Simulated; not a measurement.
# C on Mo(110): change of the work function, part 2 of 4

How does C on the hollow site change the work function of Mo(110) as the layer fills?

Plane-wave DFT, PBE, built-in PAW.

So far, work function, upper face (eV): step 2 (the clean slab) 4.60.

### Step 3. Adsorbate added, k-mesh 4×4×1, coverage 0.111 ML

System of this step: Mo36C (C/Mo(110)). The cell holds 37 atoms: 36 Mo and 1 C. Cell: a = 8.184 Å, b = 8.184 Å, c = 26.445 Å, α = 90.0°, β = 90.0°, γ = 70.5°. Vacuum lies along c.

The clean slab as it ended is repeated in the plane and the adsorbate is set on one face; the cell's size fixes the coverage, and the k-mesh shrinks with it to keep the sampling density about even. Adsorbate and upper layers relax, since the dipole depends on the height.

The input, input.yaml:

```yaml
crystal:
  lattice:
    - [6.6821590821, -4.725, 0.0]
    - [6.6821590821, 4.725, 0.0]
    - [0.0, 0.0, 26.444717352]
  atoms:
    - { symbol: Mo, position: [0.0, 0.0, 0.3403326222] }
    - { symbol: Mo, position: [0.1666666667, 0.1666666667, 0.424560649] }
    - { symbol: Mo, position: [0.0, 0.0, 0.5096294256] }
    - { symbol: Mo, position: [0.1666666667, 0.1666666667, 0.5907855867] }
    - { symbol: Mo, position: [0.0, 0.3333333333, 0.3403326222] }
    - { symbol: Mo, position: [0.1666666667, 0.5, 0.424560649] }
    - { symbol: Mo, position: [0.0, 0.3333333333, 0.5096294256] }
    - { symbol: Mo, position: [0.1666666667, 0.5, 0.5907855867] }
    - { symbol: Mo, position: [0.0, 0.6666666667, 0.3403326222] }
    - { symbol: Mo, position: [0.1666666667, 0.8333333333, 0.424560649] }
    - { symbol: Mo, position: [0.0, 0.6666666667, 0.5096294256] }
    - { symbol: Mo, position: [0.1666666667, 0.8333333333, 0.5907855867] }
    - { symbol: Mo, position: [0.3333333333, 0.0, 0.3403326222] }
    - { symbol: Mo, position: [0.5, 0.1666666667, 0.424560649] }
    - { symbol: Mo, position: [0.3333333333, 0.0, 0.5096294256] }
    - { symbol: Mo, position: [0.5, 0.1666666667, 0.5907855867] }
    - { symbol: Mo, position: [0.3333333333, 0.3333333333, 0.3403326222] }
    - { symbol: Mo, position: [0.5, 0.5, 0.424560649] }
    - { symbol: Mo, position: [0.3333333333, 0.3333333333, 0.5096294256] }
    - { symbol: Mo, position: [0.5, 0.5, 0.5907855867] }
    - { symbol: Mo, position: [0.3333333333, 0.6666666667, 0.3403326222] }
    - { symbol: Mo, position: [0.5, 0.8333333333, 0.424560649] }
    - { symbol: Mo, position: [0.3333333333, 0.6666666667, 0.5096294256] }
    - { symbol: Mo, position: [0.5, 0.8333333333, 0.5907855867] }
    - { symbol: Mo, position: [0.6666666667, 0.0, 0.3403326222] }
    - { symbol: Mo, position: [0.8333333333, 0.1666666667, 0.424560649] }
    - { symbol: Mo, position: [0.6666666667, 0.0, 0.5096294256] }
    - { symbol: Mo, position: [0.8333333333, 0.1666666667, 0.5907855867] }
    - { symbol: Mo, position: [0.6666666667, 0.3333333333, 0.3403326222] }
    - { symbol: Mo, position: [0.8333333333, 0.5, 0.424560649] }
    - { symbol: Mo, position: [0.6666666667, 0.3333333333, 0.5096294256] }
    - { symbol: Mo, position: [0.8333333333, 0.5, 0.5907855867] }
    - { symbol: Mo, position: [0.6666666667, 0.6666666667, 0.3403326222] }
    - { symbol: Mo, position: [0.8333333333, 0.8333333333, 0.424560649] }
    - { symbol: Mo, position: [0.6666666667, 0.6666666667, 0.5096294256] }
    - { symbol: Mo, position: [0.8333333333, 0.8333333333, 0.5907855867] }
    - { symbol: C, position: [0.28, 0.28, 0.6596673778] }
kpoints:
  mp_grid: { grid: [4, 4, 1] }
hamiltonian:
  xc: pbe
scf:
  occupations: { method: fermi_dirac, width: 0.1 }
  convergence: { dr2_threshold: 1.0e-08 }
efield:
  axis: 3
  dipole_correction: true
  ramp_position: 0.97
  ramp_width: 0.06
relax:
  f_tol: 0.02
  max_steps: 60
  constraints:
    - { sites: [0, 1, 4, 5, 8, 9, 12, 13, 16, 17, 20, 21, 24, 25, 28, 29, 32, 33] }
output:
  write_potential: true
  write_density: true
  volumetric_format: npy
```

Launch:

```bash
> dft run input.yaml --threads 4 --pin off --max-ram 16384MiB --backend cpu --events-out ev --progress --plain --runs-dir out
```

Numbers of over 12 decimals in the logs are rounded to 6 here.

Output:

```text
[...]
Crystal: 37 atoms, lattice volume = 1669.889 Å³
Basis set: ecut = 420 eV, 32685 PW (Γ), exchange–correlation on 120×120×360 points (8 copies of the dense FFT grid, shifted against one another)
Bands: 305, of which v1, the nominal top of the filled ones, is band 254 counted from 1 (253 counted from 0)
Symmetry: 2 space group operations
[...]
k-points: 7 of 16 (time reversal used)
[...]
SCF iter   1: F=—  HF=-178643.308125 eV  |F-HF|=—  |Δ(HF+E_count)|=         —  Δρ=4.54e-3  dr2=2.02e0  ethr=1.77e-3  p=-0.151 e·Å  D=-1.64e-2 V/Å  ΔV_dip=0.43 eV  dr2_dipole=1.17e-1  V_vac-E_F(+/−)=5.27/4.83 eV  ⟨swp⟩=10.1  Hψ=11075  notcnv=0
[...]
SCF iter  10: F=-178643.241172 eV  HF=-178643.241172 eV  |F-HF|=1.29e-8  |Δ(HF+E_count)|=   7.85e-8  Δρ=4.01e-7  dr2=5.08e-9  ethr=1.97e-12  p=-0.176 e·Å  D=-1.91e-2 V/Å  ΔV_dip=0.50 eV  dr2_dipole=3.69e-11  V_vac-E_F(+/−)=5.18/4.67 eV  ⟨swp⟩=10.9  Hψ=15230  notcnv=0
SCF 1 converged in 10 iterations: F = -178643.241172 eV  dr2 = 5.08e-9
[...]
relax step   1: F+E_penalty+E_count = -178643.24117211 eV  Δ(F+E_penalty+E_count) = +0.000e0 eV  max|allowed force component| = 4.739e0 eV/Å  Δτ_max = 0.0000 Å  (10 SCF iters, accepted)
[...]
SCF iter  10: F=-178644.493184 eV  HF=-178644.493184 eV  |F-HF|=1.72e-8  |Δ(HF+E_count)|=   5.22e-8  Δρ=2.92e-7  dr2=2.48e-9  ethr=1.97e-12  p=-0.142 e·Å  D=-1.54e-2 V/Å  ΔV_dip=0.41 eV  dr2_dipole=1.05e-10  V_vac-E_F(+/−)=5.07/4.66 eV  ⟨swp⟩=10.6  Hψ=14999  notcnv=0
SCF 2 converged in 10 iterations: F = -178644.493184 eV  dr2 = 2.48e-9
relax step   2: F+E_penalty+E_count = -178644.49318380 eV  Δ(F+E_penalty+E_count) = -1.252e0 eV  max|allowed force component| = 4.055e0 eV/Å  Δτ_max = 0.1949 Å  (10 SCF iters, accepted)
SCF iter   1: F=—  HF=-178645.374435 eV  |F-HF|=—  |Δ(HF+E_count)|=         —  Δρ=4.65e-3  dr2=6.65e-1  ethr=1.85e-3  p=-0.142 e·Å  D=-1.54e-2 V/Å  ΔV_dip=0.41 eV  dr2_dipole=2.92e-2  V_vac-E_F(+/−)=5.08/4.67 eV  ⟨swp⟩=5.3  Hψ=4002  notcnv=0
[...]
SCF iter  10: F=-178645.261244 eV  HF=-178645.261244 eV  |F-HF|=1.19e-8  |Δ(HF+E_count)|=   5.21e-8  Δρ=2.91e-7  dr2=2.49e-9  ethr=1.97e-12  p=-0.099 e·Å  D=-1.08e-2 V/Å  ΔV_dip=0.28 eV  dr2_dipole=5.82e-11  V_vac-E_F(+/−)=4.94/4.66 eV  ⟨swp⟩=10.1  Hψ=13986  notcnv=0
SCF 3 converged in 10 iterations: F = -178645.261244 eV  dr2 = 2.49e-9
relax step   3: F+E_penalty+E_count = -178645.26124400 eV  Δ(F+E_penalty+E_count) = -7.681e-1 eV  max|allowed force component| = 1.942e0 eV/Å  Δτ_max = 0.1950 Å  (10 SCF iters, accepted)
[... from here on, the SCF cycles and remarks between the steps are left out ...]
relax step   4: F+E_penalty+E_count = -178645.56436094 eV  Δ(F+E_penalty+E_count) = -3.031e-1 eV  max|allowed force component| = 6.238e-1 eV/Å  Δτ_max = 0.1918 Å  (9 SCF iters, accepted)
relax step   5: F+E_penalty+E_count = -178645.65499793 eV  Δ(F+E_penalty+E_count) = -9.064e-2 eV  max|allowed force component| = 3.137e-1 eV/Å  Δτ_max = 0.1930 Å  (10 SCF iters, accepted)
relax step   6: F+E_penalty+E_count = -178645.73319078 eV  Δ(F+E_penalty+E_count) = -7.819e-2 eV  max|allowed force component| = 2.397e-1 eV/Å  Δτ_max = 0.2000 Å  (10 SCF iters, accepted)
relax step   7: F+E_penalty+E_count = -178645.78597761 eV  Δ(F+E_penalty+E_count) = -5.279e-2 eV  max|allowed force component| = 2.611e-1 eV/Å  Δτ_max = 0.1911 Å  (9 SCF iters, accepted)
relax step   8: F+E_penalty+E_count = -178645.79959543 eV  Δ(F+E_penalty+E_count) = -1.362e-2 eV  max|allowed force component| = 1.330e-1 eV/Å  Δτ_max = 0.0553 Å  (8 SCF iters, accepted)
relax step   9: F+E_penalty+E_count = -178645.82109560 eV  Δ(F+E_penalty+E_count) = -2.150e-2 eV  max|allowed force component| = 1.995e-1 eV/Å  Δτ_max = 0.1461 Å  (10 SCF iters, accepted)
relax step  10: F+E_penalty+E_count = -178645.83184751 eV  Δ(F+E_penalty+E_count) = -1.075e-2 eV  max|allowed force component| = 1.876e-1 eV/Å  Δτ_max = 0.0597 Å  (9 SCF iters, accepted)
relax step  11: F+E_penalty+E_count = -178645.85138093 eV  Δ(F+E_penalty+E_count) = -1.953e-2 eV  max|allowed force component| = 1.224e-1 eV/Å  Δτ_max = 0.1399 Å  (9 SCF iters, accepted)
relax step  12: F+E_penalty+E_count = -178645.84531738 eV  Δ(F+E_penalty+E_count) = +6.064e-3 eV  max|allowed force component| = 4.267e-1 eV/Å  Δτ_max = 0.1942 Å  (9 SCF iters, rejected (line search))
relax step  13: F+E_penalty+E_count = -178645.86031742 eV  Δ(F+E_penalty+E_count) = -8.936e-3 eV  max|allowed force component| = 6.862e-2 eV/Å  Δτ_max = 0.0971 Å  (9 SCF iters, accepted)
relax step  14: F+E_penalty+E_count = -178645.86113358 eV  Δ(F+E_penalty+E_count) = -8.162e-4 eV  max|allowed force component| = 1.285e-1 eV/Å  Δτ_max = 0.0995 Å  (9 SCF iters, accepted)
SCF iter   1: F=—  HF=-178645.862170 eV  |F-HF|=—  |Δ(HF+E_count)|=         —  Δρ=5.11e-4  dr2=6.31e-3  ethr=9.09e-6  p=-0.020 e·Å  D=-2.14e-3 V/Å  ΔV_dip=0.06 eV  dr2_dipole=1.19e-4  V_vac-E_F(+/−)=4.72/4.66 eV  ⟨swp⟩=2.1  Hψ=3462  notcnv=0
[...]
SCF iter   7: F=-178645.862734 eV  HF=-178645.862734 eV  |F-HF|=2.11e-8  |Δ(HF+E_count)|=   1.12e-7  Δρ=5.08e-7  dr2=7.14e-9  ethr=1.97e-12  p=-0.019 e·Å  D=-2.04e-3 V/Å  ΔV_dip=0.05 eV  dr2_dipole=3.45e-11  V_vac-E_F(+/−)=4.72/4.67 eV  ⟨swp⟩=10.9  Hψ=15860  notcnv=0
SCF 15 converged in 7 iterations: F = -178645.862734 eV  dr2 = 7.14e-9
relax step  15: F+E_penalty+E_count = -178645.86273428 eV  Δ(F+E_penalty+E_count) = -1.601e-3 eV  max|allowed force component| = 1.772e-2 eV/Å  Δτ_max = 0.0139 Å  (7 SCF iters, accepted)
NSCF: frozen V_eff on 7 k-points
[...]
SCF converged after 7 iterations
Free energy (F): -178645.862734 eV
[...]
Internal energy: -178644.799100 eV  (E = F + TS)
E sigma→0 (E₀):  -178645.330917 eV
Entropy (-TS):   -1.063635 eV (-28.747 meV/atom)
Fermi energy:    4.139790 eV
Dipole field:    D = -0.002044 V/Å  (p = -0.018858 e·Å, saw-weighted, corrected)
Work function:   Φ+ = 4.7192 eV   Φ− = 4.6651 eV
[...]
--- Forces (eV/Å), atoms counted from 1 ---
  atom   1  Mo    -0.03539637     0.00000000     0.54789443
  atom   2  Mo     0.05391726     0.00000000    -0.37678367
  atom   3  Mo     0.00257552     0.00000000    -0.00235358
  atom   4  Mo    -0.00184140     0.00000000     0.00000238
  atom   5  Mo    -0.00286635     0.00911813     0.53093893
  atom   6  Mo     0.00005285    -0.16099551    -0.49861409
  atom   7  Mo    -0.00041868     0.00021190    -0.00477596
  atom   8  Mo     0.00029130     0.00777390     0.00210732
  atom   9  Mo     0.00001428     0.06403156     0.50967056
  atom  10  Mo     0.15414124    -0.02464410    -0.55323418
  atom  11  Mo     0.00106520     0.00588351    -0.00635390
  atom  12  Mo    -0.00385374    -0.00137065     0.00262051
  atom  13  Mo    -0.00286635    -0.00911813     0.53093893
  atom  14  Mo     0.00005285     0.16099551    -0.49861409
  atom  15  Mo    -0.00041868    -0.00021190    -0.00477596
  atom  16  Mo     0.00029130    -0.00777390     0.00210732
  atom  17  Mo     0.00003415     0.00000000     0.59117117
  atom  18  Mo    -0.05374527     0.00000000    -0.37660616
  atom  19  Mo     0.00060382     0.00000000    -0.01771619
  atom  20  Mo     0.00174843     0.00000000     0.00166516
  atom  21  Mo     0.00288077     0.00901545     0.53088218
  atom  22  Mo    -0.15416609     0.02453147    -0.55348700
  atom  23  Mo    -0.00133316     0.00257294    -0.00554032
  atom  24  Mo     0.00357516     0.00362950     0.00216317
  atom  25  Mo     0.00001428    -0.06403156     0.50967056
  atom  26  Mo     0.15414124     0.02464410    -0.55323418
  atom  27  Mo     0.00106520    -0.00588351    -0.00635390
  atom  28  Mo    -0.00385374     0.00137065     0.00262051
  atom  29  Mo     0.00288077    -0.00901545     0.53088218
  atom  30  Mo    -0.15416609    -0.02453147    -0.55348700
  atom  31  Mo    -0.00133316    -0.00257294    -0.00554032
  atom  32  Mo     0.00357516    -0.00362950     0.00216317
  atom  33  Mo     0.03531508     0.00000000     0.54783779
  atom  34  Mo    -0.00016431     0.00000000    -0.83001055
  atom  35  Mo    -0.00264855     0.00000000    -0.00400110
  atom  36  Mo     0.00027408     0.00000000    -0.00075700
  atom  37  C      0.00057128     0.00000000     0.00692657
  max |Σ_I F_I| component: 2.37e-5 eV/Å
--- Band table (eV; the first three rows and the last of 7) ---
  k-point 0: bands = [... 250 lower, 3.9735, 4.0937, 4.1641, 4.2865, 4.3947, 4.4271, 4.5321, 4.5885, ... 47 higher]
  k-point 1: bands = [... 250 lower, 4.0248, 4.0895, 4.2264, 4.3024, 4.3837, 4.4254, 4.4359, 4.5282, ... 47 higher]
  k-point 2: bands = [... 250 lower, 4.0059, 4.0109, 4.0674, 4.1239, 4.1897, 4.2799, 4.3009, 4.4180, ... 47 higher]
  k-point 6: bands = [... 250 lower, 3.5788, 3.6323, 3.6882, 3.7796, 3.7961, 3.9459, 3.9475, 3.9518, ... 47 higher]
--- Relaxed structure (15 steps of the walk, 14 accepted, 0 SCFs on fresh bases) ---
  F+E_penalty+E_count = -178645.86273428 eV   max|allowed force component| = 1.772e-2 eV/Å
  atoms:
    - { symbol: Mo, position: [0.0, 0.0, 0.340333] }
    - { symbol: Mo, position: [0.1666666667, 0.1666666667, 0.424561] }
    - { symbol: Mo, position: [0.0020661, 0.0020661, 0.509900] }
    - { symbol: Mo, position: [0.175175, 0.175175, 0.591751] }
    - { symbol: Mo, position: [5.551115123125783e-17, 0.3333333333, 0.340333] }
    - { symbol: Mo, position: [0.1666666667, 0.5, 0.424561] }
    - { symbol: Mo, position: [0.000422843, 0.336090, 0.510040] }
    - { symbol: Mo, position: [0.129030, 0.537623, 0.592453] }
    - { symbol: Mo, position: [5.551115123125783e-17, 0.666667, 0.340333] }
    - { symbol: Mo, position: [0.166667, 0.833333, 0.424561] }
    - { symbol: Mo, position: [-0.00369619, 0.670354, 0.507663] }
    - { symbol: Mo, position: [0.168362, 0.845825, 0.591833] }
    - { symbol: Mo, position: [0.3333333333, 5.551115123125783e-17, 0.340333] }
    - { symbol: Mo, position: [0.5, 0.1666666667, 0.424561] }
    - { symbol: Mo, position: [0.336090, 0.000422843, 0.510040] }
    - { symbol: Mo, position: [0.537623, 0.129030, 0.592453] }
    - { symbol: Mo, position: [0.333333, 0.333333, 0.340333] }
    - { symbol: Mo, position: [0.5, 0.5, 0.424561] }
    - { symbol: Mo, position: [0.333327, 0.333327, 0.509615] }
    - { symbol: Mo, position: [0.491478, 0.491478, 0.591747] }
    - { symbol: Mo, position: [0.333333, 0.6666666667, 0.340333] }
    - { symbol: Mo, position: [0.5, 0.833333, 0.424561] }
    - { symbol: Mo, position: [0.330600, 0.666235, 0.510041] }
    - { symbol: Mo, position: [0.498333, 0.820814, 0.591840] }
    - { symbol: Mo, position: [0.666667, 5.551115123125783e-17, 0.340333] }
    - { symbol: Mo, position: [0.833333, 0.166667, 0.424561] }
    - { symbol: Mo, position: [0.670354, -0.00369619, 0.507663] }
    - { symbol: Mo, position: [0.845825, 0.168362, 0.591833] }
    - { symbol: Mo, position: [0.6666666667, 0.333333, 0.340333] }
    - { symbol: Mo, position: [0.833333, 0.5, 0.424561] }
    - { symbol: Mo, position: [0.666235, 0.330600, 0.510041] }
    - { symbol: Mo, position: [0.820814, 0.498333, 0.591840] }
    - { symbol: Mo, position: [0.6666666667, 0.6666666667, 0.340333] }
    - { symbol: Mo, position: [0.8333333333, 0.8333333333, 0.424561] }
    - { symbol: Mo, position: [0.664603, 0.664603, 0.509905] }
    - { symbol: Mo, position: [0.833336, 0.833336, 0.591505] }
    - { symbol: C, position: [0.333324, 0.333324, 0.611022] }
```

It took 43 min on 4 threads of Arm Neoverse V1, shared host; peak memory 9.2 GiB.

Relaxation path:

```csv
step,energy less that of the first step (eV),largest force component (eV/Å)
1,0.0000,4.7395
2,-1.2520,4.0551
3,-2.0201,1.9425
4,-2.3232,0.6238
5,-2.4138,0.3137
6,-2.4920,0.2397
7,-2.5448,0.2611
8,-2.5584,0.1330
9,-2.5799,0.1995
10,-2.5907,0.1876
11,-2.6102,0.1224
12,-2.6041,0.4267
13,-2.6191,0.0686
14,-2.6200,0.1285
15,-2.6216,0.0177
```

Relaxation step 12 was tried and not accepted.

Forces are held to the 2 operations that the run works with; a distortion that breaks them can't arise in this run.

The atoms that moved most (Å):

```csv
atom,dx,dy,dz,length
C37,0.713,0.000,-1.286,1.471
Mo8,0.000,0.356,0.044,0.358
Mo16,0.000,-0.356,0.044,0.358
Mo20,-0.114,0.000,0.025,0.117
Mo4,0.114,0.000,0.026,0.117
Mo24,-0.095,-0.051,0.028,0.111
Mo32,-0.095,0.051,0.028,0.111
Mo28,0.095,-0.051,0.028,0.111
```

The relaxed structure:

```xyz
37
Lattice="6.6822 -4.7250 0.0000 6.6822 4.7250 0.0000 0.0000 0.0000 26.4447" Properties=species:S:1:pos:R:3
Mo    0.0000    0.0000    9.0000
Mo    2.2274    0.0000   11.2274
Mo    0.0276    0.0000   13.4842
Mo    2.3411    0.0000   15.6487
Mo    2.2274    1.5750    9.0000
Mo    4.4548    1.5750   11.2274
Mo    2.2486    1.5860   13.4879
Mo    4.4547    1.9306   15.6672
Mo    4.4548    3.1500    9.0000
Mo    6.6822    3.1500   11.2274
Mo    4.4547    3.1849   13.4250
Mo    6.7770    3.2010   15.6509
Mo    2.2274   -1.5750    9.0000
Mo    4.4548   -1.5750   11.2274
Mo    2.2486   -1.5860   13.4879
Mo    4.4547   -1.9306   15.6672
Mo    4.4548    0.0000    9.0000
Mo    6.6822    0.0000   11.2274
Mo    4.4547    0.0000   13.4766
Mo    6.5683    0.0000   15.6486
Mo    6.6822    1.5750    9.0000
Mo    8.9095    1.5750   11.2274
Mo    6.6610    1.5859   13.4879
Mo    8.8148    1.5237   15.6510
Mo    4.4548   -3.1500    9.0000
Mo    6.6822   -3.1500   11.2274
Mo    4.4547   -3.1849   13.4250
Mo    6.7770   -3.2010   15.6509
Mo    6.6822   -1.5750    9.0000
Mo    8.9095   -1.5750   11.2274
Mo    6.6610   -1.5859   13.4879
Mo    8.8148   -1.5237   15.6510
Mo    8.9095    0.0000    9.0000
Mo   11.1369    0.0000   11.2274
Mo    8.8820    0.0000   13.4843
Mo   11.1370    0.0000   15.6422
C     4.4547    0.0000   16.1583
```

Numbers from this step:

- energy at zero smearing: -178645.3309 eV
- work function, upper face: 4.719 eV
- work function, lower face: 4.665 eV
- dipole along the normal: -0.01886 e·Å
- step between the vacuum levels: 0.05404 eV

Running mean over 2.227 Å of the planar mean; the ramp of the sawtooth is left out. Electron's electrostatic potential energy less the Fermi level against z:

```csv
z (Å),electron's electrostatic potential energy less the Fermi level (eV)
3.5,4.66
4.0,4.66
4.5,4.66
5.0,4.65
5.5,4.62
6.0,4.52
6.5,4.20
7.0,3.17
7.5,-0.130
8.0,-5.99
8.5,-10.8
9.0,-12.4
9.5,-12.6
10.0,-12.7
10.5,-12.8
11.0,-12.9
11.5,-12.9
12.0,-12.8
12.5,-12.7
13.0,-12.8
13.5,-12.9
14.0,-13.2
14.5,-13.4
15.0,-13.3
15.5,-13.1
16.0,-12.2
16.5,-8.25
17.0,-2.15
17.5,2.42
18.0,4.05
18.5,4.52
19.0,4.66
19.5,4.70
20.0,4.71
20.5,4.72
21.0,4.72
21.5,4.72
22.0,4.72
22.5,4.72
23.0,4.72
```

The relaxation took 15 steps and lowered the energy by 2.6 eV; the largest force on the free atoms ends at 0.018 eV/Å.

The covered face has 4.72 eV, +0.12 eV against the clean one; the bare back face has moved by -0.03 eV, a measure of how thin the slab is.

[end of part 2 of 4]

[Logs are printed without paths, hosts, clocks, repeated set-up lines and the standing remarks that a program may print on its own settings, such as how far it seeks lower states.]

[Hosts, paths, dates, database ids (printed as entryN), source tags and the programs' standing remarks are cut or masked in the printed files.]

[Maps of the electrostatic potential energy from the program leave out the sawtooth potential of an applied field or a dipole correction, so their vacuum need not be flat; planar profiles and work functions include it.]
